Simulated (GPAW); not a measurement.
**Screening of a field by puckered GeSe monolayer**

How does puckered GeSe monolayer screen a perpendicular field?

Main program and level: GPAW 26.7.0; GPAW, PAW setups; layer in a repeated cell with vacuum, relaxation of atoms and in-plane cell, in the first sound run; inputs show where later runs differ.

**1. The starting structure**

The cell holds 4 atoms: 2 Ge and 2 Se. Its edges and angles: a = 4.260 Å, b = 3.980 Å, c = 16.596 Å, α = 90.0°, β = 90.0°, γ = 90.0°. Vacuum lies along c.

**2. Relaxation**

The atoms are relaxed first, since the surface dipole, and with it the work function, follows the positions of the outer layers.

Input file run.py:

```python
import json
import numpy as np
from ase import Atoms
from ase.filters import FrechetCellFilter
from ase.optimize import BFGS
from gpaw import GPAW, PW

slab = Atoms(
    ['Ge', 'Se', 'Se', 'Ge'],
    positions=[
        [0.25560, 0.00000, 7.00000],
        [1.87440, 1.99000, 7.10000],
        [4.00440, 0.00000, 9.49600],
        [2.38560, 1.99000, 9.59600]],
    cell=[[4.26, 0.0, 0.0], [0.0, 3.98, 0.0], [0.0, 0.0, 16.596]],
    pbc=[True, True, True])

slab.calc = GPAW(mode=PW(600), xc='PBE', kpts={'size': (7, 7, 1), 'gamma': True},
                 occupations={'name': 'fermi-dirac', 'width': 0.05}, nbands='200%',
                 convergence={'density': 1e-05}, maxiter=200,
                 symmetry={'tolerance': 1e-3}, txt='slab.txt')
result = {}
# The in-plane cell is free; stress needs a cell that repeats along all three vectors
path = []
opt = BFGS(FrechetCellFilter(slab, mask=[1, 1, 0, 0, 0, 1]), maxstep=0.2)
opt.attach(lambda: path.append((slab.get_potential_energy(), slab.positions.tolist(), slab.get_forces().tolist())))
result['relaxed'] = bool(opt.run(fmax=0.02, steps=45))
result['path'] = path
result['cell'] = slab.cell.tolist()
print('in-plane lattice', slab.cell.cellpar().round(4)[[0, 1, 5]])
energy = slab.get_potential_energy()
fermi = slab.calc.get_fermi_level()
v = slab.calc.get_electrostatic_potential().mean((0, 1)) - fermi
n = slab.calc.get_pseudo_density().mean((0, 1))
L = slab.cell[2, 2]
z = np.arange(len(v)) * L / len(v)
low, high = slab.positions[:, 2].min(), slab.positions[:, 2].max()
below, above = np.interp([low - 4.8, high + 4.8], z, v)
slopes = [np.interp(x, z, np.gradient(v, z)) for x in (low - 4.8, high + 4.8)]
eps = np.array([[slab.calc.get_eigenvalues(k, s) for k in range(len(slab.calc.get_ibz_k_points()))]
                for s in range(slab.calc.get_number_of_spins())]) - fermi
top, bottom = eps[eps < 0].max(), eps[eps > 0].min()
dipole = slab.get_dipole_moment()[2]
print(f'energy {energy:.4f} eV, Fermi level {fermi:.4f} eV, dipole {dipole:.5f} e A')
print(f'potential 4.8 A off the faces, from the Fermi level: lower {below:.4f} eV, upper {above:.4f} eV')
print(f'slope of the potential there: lower {slopes[0]:.5f}, upper {slopes[1]:.5f} eV/A')
print(f'nearest levels on the mesh: {top:.4f} and {bottom:.4f} eV')
print('magnetic moment', round(slab.get_magnetic_moment(), 3))
result.update(energy=energy, fermi=fermi, dipole=dipole, below=below, above=above, slopes=slopes, edges=[top, bottom],
              z=z.tolist(), v=v.tolist(), n=n.tolist(), positions=slab.positions.tolist(),
              forces=slab.get_forces(apply_constraint=False).tolist(), moments=slab.get_magnetic_moments().tolist())
json.dump(result, open('result.json', 'w'))
```

Started as:

```console
$ OMP_NUM_THREADS=1 OPENBLAS_NUM_THREADS=1 python run.py
```

Log:

```text
Step          Energy          fmax
BFGS:    0      -16.742828        0.533195
BFGS:    1      -16.761954        0.449168
BFGS:    2      -16.807859        0.133497
BFGS:    3      -16.809482        0.132355
BFGS:    4      -16.811327        0.133872
BFGS:    5      -16.814799        0.129381
BFGS:    6      -16.819458        0.143452
BFGS:    7      -16.823493        0.151952
BFGS:    8      -16.825894        0.133981
BFGS:    9      -16.827023        0.109318
BFGS:   10      -16.827967        0.077760
BFGS:   11      -16.828879        0.062991
BFGS:   12      -16.829195        0.047316
BFGS:   13      -16.829288        0.038763
BFGS:   14      -16.829399        0.035317
BFGS:   15      -16.829617        0.048799
BFGS:   16      -16.829906        0.056807
BFGS:   17      -16.830141        0.051438
BFGS:   18      -16.830251        0.038619
BFGS:   19      -16.830297        0.028570
BFGS:   20      -16.830368        0.023184
BFGS:   21      -16.830517        0.028617
BFGS:   22      -16.830740        0.029305
BFGS:   23      -16.830958        0.020594
BFGS:   24      -16.831072        0.010959
in-plane lattice [ 4.2536  3.9783 90.    ]
energy -16.8311 eV, Fermi level -0.5653 eV, dipole 0.00114 e A
potential 4.8 A off the faces, from the Fermi level: lower 3.9898 eV, upper 3.9899 eV
slope of the potential there: lower -0.00030, upper 0.00028 eV/A
nearest levels on the mesh: -0.6056 and 0.6391 eV
magnetic moment 0.0
```

The job ended after 17 min (1 thread of Arm Neoverse V1, shared host; peak memory 0.66 GiB).

Numbers from this step:

```
dipole along the normal                    : 0.001139 e·Å
levels nearest the Fermi level on the mesh : -0.6056, 0.6391 eV from the Fermi level
```

Table of electrostatic potential energy of an electron (without an applied field's), less the Fermi level, planar mean by z:

```tsv
z (Å)	electrostatic potential energy of an electron (without an applied field's), less the Fermi level, planar mean (eV)
0.0	3.99
0.5	3.99
1.0	3.99
1.5	3.99
2.0	3.99
2.5	3.99
3.0	3.99
3.5	3.99
4.0	3.98
4.5	3.96
5.0	3.85
5.5	3.38
6.0	1.33
6.5	-6.76
7.0	-21.1
7.5	-9.40
8.0	-0.157
8.5	0.510
9.0	-6.70
9.5	-20.8
10.0	-9.68
10.5	0.470
11.0	3.18
11.5	3.81
12.0	3.95
12.5	3.98
13.0	3.99
13.5	3.99
14.0	3.99
14.5	3.99
15.0	3.99
15.5	3.99
16.0	3.99
16.5	3.99
```

Pseudo valence density, planar mean against z:

```tsv
z (Å)	pseudo valence density, planar mean (e/Å³)
0.00	-1.1e-6
0.52	1.1e-6
0.86	1.0e-6
1.38	-5.3e-7
1.73	0
2.25	2.4e-6
2.59	5.7e-6
3.11	2.6e-5
3.63	1.1e-4
3.98	3.2e-4
4.49	0.00147
4.84	0.00411
5.36	0.0194
5.70	0.0535
6.22	0.209
6.74	0.328
7.09	0.123
7.61	0.317
7.95	0.188
8.47	0.155
8.82	0.248
9.34	0.242
9.68	0.176
10.20	0.299
10.72	0.0869
11.06	0.0324
11.58	0.00688
11.93	0.00245
12.45	5.3e-4
12.79	1.9e-4
13.31	4.2e-5
13.83	9.8e-6
14.18	3.5e-6
14.69	1.3e-6
15.04	9.8e-7
15.56	-8.1e-7
15.90	-9.7e-7
16.42	1.1e-6
```

The relaxation lowered the energy of the cell by 0.0882 eV (energies extrapolated to zero smearing; the optimiser's log prints free energies). The largest force left on a free atom is 0.0073 eV/Å.

**3. Plane waves, PBE**

With the geometry fixed, the planar mean of the potential gives the vacuum level on each side.

This step: GPAW, PAW setups; slab in vacuum (GPAW 26.7.0).

Changes to run.py since step 2:

```diff
@@ -3,4 +3,2 @@
 from ase import Atoms
-from ase.filters import FrechetCellFilter
-from ase.optimize import BFGS
 from gpaw import GPAW, PW
@@ -10,22 +8,15 @@
     positions=[
-        [0.25560, 0.00000, 7.00000],
-        [1.87440, 1.99000, 7.10000],
-        [4.00440, 0.00000, 9.49600],
-        [2.38560, 1.99000, 9.59600]],
-    cell=[[4.26, 0.0, 0.0], [0.0, 3.98, 0.0], [0.0, 0.0, 16.596]],
-    pbc=[True, True, True])
+        [0.17928, 0.00000, 7.09717],
+        [1.94743, 1.98916, 7.00000],
+        [4.07421, 0.00000, 9.61104],
+        [2.30606, 1.98916, 9.51382]],
+    cell=[[4.25356, -0.0, 0.0], [0.0, 3.97833, 0.0], [0.0, 0.0, 16.611]],
+    pbc=[True, True, False])
 
-slab.calc = GPAW(mode=PW(600), xc='PBE', kpts={'size': (7, 7, 1), 'gamma': True},
+slab.calc = GPAW(mode=PW(400), xc='PBE', kpts={'size': (7, 7, 1), 'gamma': True},
                  occupations={'name': 'fermi-dirac', 'width': 0.05}, nbands='200%',
                  convergence={'density': 1e-05}, maxiter=200,
+                 poissonsolver={'dipolelayer': 'xy'},
                  symmetry={'tolerance': 1e-3}, txt='slab.txt')
 result = {}
-# The in-plane cell is free; stress needs a cell that repeats along all three vectors
-path = []
-opt = BFGS(FrechetCellFilter(slab, mask=[1, 1, 0, 0, 0, 1]), maxstep=0.2)
-opt.attach(lambda: path.append((slab.get_potential_energy(), slab.positions.tolist(), slab.get_forces().tolist())))
-result['relaxed'] = bool(opt.run(fmax=0.02, steps=45))
-result['path'] = path
-result['cell'] = slab.cell.tolist()
-print('in-plane lattice', slab.cell.cellpar().round(4)[[0, 1, 5]])
 energy = slab.get_potential_energy()
```

Log:

```text
energy -16.8067 eV, Fermi level -0.5679 eV, dipole 0.00115 e A
potential 4.8 A off the faces, from the Fermi level: lower 3.9894 eV, upper 3.9895 eV
slope of the potential there: lower -0.00029, upper 0.00029 eV/A
nearest levels on the mesh: -0.6061 and 0.6396 eV
magnetic moment 0.0
```

Wall time 25 s (1 thread); peak memory 0.21 GiB.

Numbers from this step:

* dipole along the normal: 0.001147 e·Å
* levels nearest the Fermi level on the mesh: -0.6061, 0.6396 eV from the Fermi level
* upper work function: 3.990 eV
* lower work function: 3.989 eV
* upper ionisation energy: 4.596 eV

The electrostatic potential energy of an electron (without an applied field's), less the Fermi level, planar mean by z:

```tsv
z (Å)	electrostatic potential energy of an electron (without an applied field's), less the Fermi level, planar mean (eV)
0.0	3.99
0.5	3.99
1.0	3.99
1.5	3.99
2.0	3.99
2.5	3.99
3.0	3.99
3.5	3.99
4.0	3.98
4.5	3.96
5.0	3.85
5.5	3.40
6.0	1.39
6.5	-6.60
7.0	-20.8
7.5	-9.64
8.0	-0.200
8.5	0.556
9.0	-6.55
9.5	-20.6
10.0	-9.95
10.5	0.402
11.0	3.17
11.5	3.80
12.0	3.95
12.5	3.98
13.0	3.99
13.5	3.99
14.0	3.99
14.5	3.99
15.0	3.99
15.5	3.99
16.0	3.99
16.5	3.99
```

Table of pseudo valence density, planar mean by z:

```tsv
z (Å)	pseudo valence density, planar mean (e/Å³)
0.00	-2.9e-6
0.62	2.7e-6
1.04	2.4e-6
1.66	-9.4e-7
2.28	2.5e-6
2.91	1.5e-5
3.32	4.9e-5
3.95	2.8e-4
4.57	0.00179
5.19	0.0114
5.61	0.0394
6.23	0.209
6.85	0.241
7.27	0.242
7.89	0.209
8.51	0.160
9.14	0.340
9.55	0.117
10.17	0.315
10.80	0.0713
11.21	0.0213
11.84	0.00330
12.46	5.3e-4
13.08	8.1e-5
13.50	2.3e-5
14.12	4.7e-6
14.74	1.8e-6
15.37	-1.9e-6
15.78	-2.5e-6
16.40	2.9e-6
```

The layer is gapped, so the Fermi level lies somewhere inside the gap, set by smearing and numerics, and these work functions are no property of the material; the band edges below the vacuum level are. The potential is flat to 2.9e-4 eV/Å where it is read, so the vacuum is wide enough.

**4. In a field**

A uniform field along the normal polarises the slab; the atoms stay fixed, so this is the electronic response alone.

Changes to run.py since step 3:

```diff
@@ -4,2 +4,3 @@
 from gpaw import GPAW, PW
+from gpaw.external import ConstantElectricField
 
@@ -19,2 +20,3 @@
                  poissonsolver={'dipolelayer': 'xy'},
+                 external=ConstantElectricField(-0.2, [0, 0, 1]),
                  symmetry={'tolerance': 1e-3}, txt='slab.txt')
```

Log:

```text
energy -16.8162 eV, Fermi level -0.5698 eV, dipole -0.09516 e A
potential 4.8 A off the faces, from the Fermi level: lower 3.4834 eV, upper 4.5014 eV
slope of the potential there: lower -0.00038, upper 0.00023 eV/A
nearest levels on the mesh: -0.6060 and 0.6394 eV
magnetic moment 0.0
```

The job ended after 38 s (1 thread; peak memory 0.25 GiB).

Numbers from this step:

```yaml
dipole_along_the_normal: -0.09516 e·Å
levels_nearest_the_fermi_level_on_the_mesh: -0.6060, 0.6394 eV from the Fermi level
potential_below_the_slab_the_applied_field_s_own_ramp_left_out: 3.483 eV from the Fermi level
potential_above_the_slab_the_applied_field_s_own_ramp_left_out: 4.501 eV from the Fermi level
```

Table of electrostatic potential energy of an electron (without an applied field's), less the Fermi level, planar mean by z:

```tsv
z (Å)	electrostatic potential energy of an electron (without an applied field's), less the Fermi level, planar mean (eV)
0.0	3.99
0.5	3.48
1.0	3.48
1.5	3.48
2.0	3.48
2.5	3.48
3.0	3.48
3.5	3.48
4.0	3.48
4.5	3.46
5.0	3.36
5.5	2.93
6.0	0.956
6.5	-6.95
7.0	-21.1
7.5	-9.80
8.0	-0.260
8.5	0.594
9.0	-6.42
9.5	-20.3
10.0	-9.62
10.5	0.818
11.0	3.64
11.5	4.30
12.0	4.45
12.5	4.49
13.0	4.50
13.5	4.50
14.0	4.50
14.5	4.50
15.0	4.50
15.5	4.50
16.0	4.50
16.5	4.16
```

The dipole is now -0.0952 e Å, against 0.0011 in the run without a field.

**5. In a field**

Changes to run.py since step 4:

```diff
@@ -20,3 +20,3 @@
                  poissonsolver={'dipolelayer': 'xy'},
-                 external=ConstantElectricField(-0.2, [0, 0, 1]),
+                 external=ConstantElectricField(-0.1, [0, 0, 1]),
                  symmetry={'tolerance': 1e-3}, txt='slab.txt')
```

Log:

```text
energy -16.8091 eV, Fermi level -0.5684 eV, dipole -0.04758 e A
potential 4.8 A off the faces, from the Fermi level: lower 3.7357 eV, upper 4.2447 eV
slope of the potential there: lower -0.00033, upper 0.00026 eV/A
nearest levels on the mesh: -0.6060 and 0.6396 eV
magnetic moment 0.0
```

The job ended after 38 s (1 thread; peak memory 0.24 GiB).

Numbers from this step:

```yaml
dipole_along_the_normal: -0.04758 e·Å
levels_nearest_the_fermi_level_on_the_mesh: -0.6060, 0.6396 eV from the Fermi level
potential_below_the_slab_the_applied_field_s_own_ramp_left_out: 3.736 eV from the Fermi level
potential_above_the_slab_the_applied_field_s_own_ramp_left_out: 4.245 eV from the Fermi level
```

The electrostatic potential energy of an electron (without an applied field's), less the Fermi level, planar mean by z:

z (Å), electrostatic potential energy of an electron (without an applied field's), less the Fermi level, planar mean (eV) and a bar from the least value:
```
      0.0        4.0 ##############################
      0.5        3.7 #############################
      1.0        3.7 #############################
      1.5        3.7 #############################
      2.0        3.7 #############################
      2.5        3.7 #############################
      3.0        3.7 #############################
      3.5        3.7 #############################
      4.0        3.7 #############################
      4.5        3.7 #############################
      5.0        3.6 #############################
      5.5        3.2 #############################
      6.0        1.2 ##########################
      6.5       -6.8 #################
      7.0      -20.9 
      7.5       -9.7 #############
      8.0       -0.2 #########################
      8.5        0.6 ##########################
      9.0       -6.5 #################
      9.5      -20.4 #
     10.0       -9.8 #############
     10.5        0.6 ##########################
     11.0        3.4 #############################
     11.5        4.0 ##############################
     12.0        4.2 ##############################
     12.5        4.2 ##############################
     13.0        4.2 ##############################
     13.5        4.2 ##############################
     14.0        4.2 ##############################
     14.5        4.2 ##############################
     15.0        4.2 ##############################
     15.5        4.2 ##############################
     16.0        4.2 ##############################
     16.5        4.1 ##############################
```

The dipole is now -0.0476 e Å, against 0.0011 in the run without a field.

**6. In a field**

Changes to run.py since step 5:

```diff
@@ -20,3 +20,3 @@
                  poissonsolver={'dipolelayer': 'xy'},
-                 external=ConstantElectricField(-0.1, [0, 0, 1]),
+                 external=ConstantElectricField(-0.05, [0, 0, 1]),
                  symmetry={'tolerance': 1e-3}, txt='slab.txt')
```

Log:

```text
energy -16.8073 eV, Fermi level -0.5680 eV, dipole -0.02379 e A
potential 4.8 A off the faces, from the Fermi level: lower 3.8624 eV, upper 4.1169 eV
slope of the potential there: lower -0.00031, upper 0.00027 eV/A
nearest levels on the mesh: -0.6061 and 0.6396 eV
magnetic moment 0.0
```

Wall time 38 s (1 thread); peak memory 0.24 GiB.

**7. Field on**

Changes to run.py since step 6:

```diff
@@ -20,3 +20,3 @@
                  poissonsolver={'dipolelayer': 'xy'},
-                 external=ConstantElectricField(-0.05, [0, 0, 1]),
+                 external=ConstantElectricField(0.05, [0, 0, 1]),
                  symmetry={'tolerance': 1e-3}, txt='slab.txt')
```

Log:

```text
energy -16.8073 eV, Fermi level -0.5680 eV, dipole 0.02377 e A
potential 4.8 A off the faces, from the Fermi level: lower 4.1168 eV, upper 3.8625 eV
slope of the potential there: lower -0.00027, upper 0.00031 eV/A
nearest levels on the mesh: -0.6061 and 0.6396 eV
magnetic moment 0.0
```

Run time: 38 s. Hardware: 1 thread; peak memory 0.24 GiB.

Electrostatic potential energy of an electron (without an applied field's), less the Fermi level, planar mean against z:

```tsv
z (Å)	electrostatic potential energy of an electron (without an applied field's), less the Fermi level, planar mean (eV)
0.0	3.99
0.5	4.12
1.0	4.12
1.5	4.12
2.0	4.12
2.5	4.12
3.0	4.12
3.5	4.11
4.0	4.11
4.5	4.08
5.0	3.98
5.5	3.52
6.0	1.49
6.5	-6.51
7.0	-20.7
7.5	-9.61
8.0	-0.185
8.5	0.547
9.0	-6.59
9.5	-20.6
10.0	-10.0
10.5	0.298
11.0	3.05
11.5	3.68
12.0	3.82
12.5	3.85
13.0	3.86
13.5	3.86
14.0	3.86
14.5	3.86
15.0	3.86
15.5	3.86
16.0	3.86
16.5	3.95
```

**8. In a field**

Changes to run.py since step 7:

```diff
@@ -20,3 +20,3 @@
                  poissonsolver={'dipolelayer': 'xy'},
-                 external=ConstantElectricField(0.05, [0, 0, 1]),
+                 external=ConstantElectricField(0.1, [0, 0, 1]),
                  symmetry={'tolerance': 1e-3}, txt='slab.txt')
```

Log:

```text
energy -16.8091 eV, Fermi level -0.5684 eV, dipole 0.04756 e A
potential 4.8 A off the faces, from the Fermi level: lower 4.2446 eV, upper 3.7358 eV
slope of the potential there: lower -0.00026, upper 0.00033 eV/A
nearest levels on the mesh: -0.6060 and 0.6396 eV
magnetic moment 0.0
```

Wall time 38 s (1 thread); peak memory 0.24 GiB.

The dipole is now 0.0476 e Å, against 0.0011 in the run without a field.

**9. In a field**

Changes to run.py since step 8:

```diff
@@ -20,3 +20,3 @@
                  poissonsolver={'dipolelayer': 'xy'},
-                 external=ConstantElectricField(0.1, [0, 0, 1]),
+                 external=ConstantElectricField(0.2, [0, 0, 1]),
                  symmetry={'tolerance': 1e-3}, txt='slab.txt')
```

Log:

```text
energy -16.8162 eV, Fermi level -0.5698 eV, dipole 0.09514 e A
potential 4.8 A off the faces, from the Fermi level: lower 4.5013 eV, upper 3.4835 eV
slope of the potential there: lower -0.00023, upper 0.00038 eV/A
nearest levels on the mesh: -0.6060 and 0.6394 eV
magnetic moment 0.0
```

Run time: 38 s. Hardware: 1 thread; peak memory 0.24 GiB.

The dipole is now 0.0951 e Å, against 0.0011 in the run without a field.

**10. In a field**

Changes to run.py since step 9:

```diff
@@ -20,3 +20,3 @@
                  poissonsolver={'dipolelayer': 'xy'},
-                 external=ConstantElectricField(0.2, [0, 0, 1]),
+                 external=ConstantElectricField(0.3, [0, 0, 1]),
                  symmetry={'tolerance': 1e-3}, txt='slab.txt')
```

Log:

```text
energy -16.8281 eV, Fermi level -0.5722 eV, dipole 0.14275 e A
potential 4.8 A off the faces, from the Fermi level: lower 4.7596 eV, upper 3.2325 eV
slope of the potential there: lower -0.00021, upper 0.00043 eV/A
nearest levels on the mesh: -0.6058 and 0.6392 eV
magnetic moment 0.0
```

Elapsed: 38 s, on 1 thread; peak memory 0.24 GiB.

The dipole is now 0.143 e Å, against 0.0011 in the run without a field.

**11. The series**

The members are put on one axis.

This step: induced dipole against applied field (GPAW 26.7.0).

The dipole along the normal by field:

```tsv
field (V/Å)	dipole along the normal (e·Å)
-0.200	-0.0952
-0.100	-0.0476
-0.050	-0.0238
0.000	0.00115
0.050	0.0238
0.100	0.0476
0.200	0.0951
0.300	0.143
```

**12. What came out**

| Quantity | Value |
| --- | --- |
| work function, both faces (Fermi level placed in the gap by the smearing) | 3.99 eV |
| ionisation energy from the upper face (highest filled level on the mesh) | 4.60 eV |
| electron affinity from the upper face (lowest empty Kohn-Sham level on the mesh) | 3.35 eV |
| dipole along the normal | 0.0011 e Å, near the numerical noise |
| induced dipole per field | 0.476 e Å per V/Å |
| out-of-plane polarisability per area, α/(ε0 A) | 5.09 Å |

In words: The field induces 0.476 e Å per V/Å, a polarisable thickness α/(ε0 A) of 5.09 Å beside 2.61 Å between the outermost nuclei. A perfect conductor would give the distance between its two image planes; a dielectric of thickness t gives t(1 - 1/ε). The levels nearest the Fermi level on the mesh lie 1.25 eV apart, so the slab is gapped there: the smearing puts the Fermi level inside the gap, and from either face the ionisation energy is the work function plus 0.61 eV. Both are Kohn-Sham levels on the mesh, and semilocal gaps are too small, so the affinity tends to come out too large and the ionisation energy too small. The induced dipole is linear in the field over this range. The small printed dipole stands for a step of -12 meV from the lower to the upper face, and the probes find 0.073 meV; values this small are near the numerical noise of both. The layer's cell and atoms come from the relaxation; spin-orbit coupling and temperature are left out.

[Logs are printed without paths, hosts, clocks, repeated set-up lines and the standing remarks that a program may print on its own settings, such as how far it seeks lower states.]

[Hosts, paths, dates, database ids (printed as entryN), source tags and the programs' standing remarks are cut or masked in the printed files.]
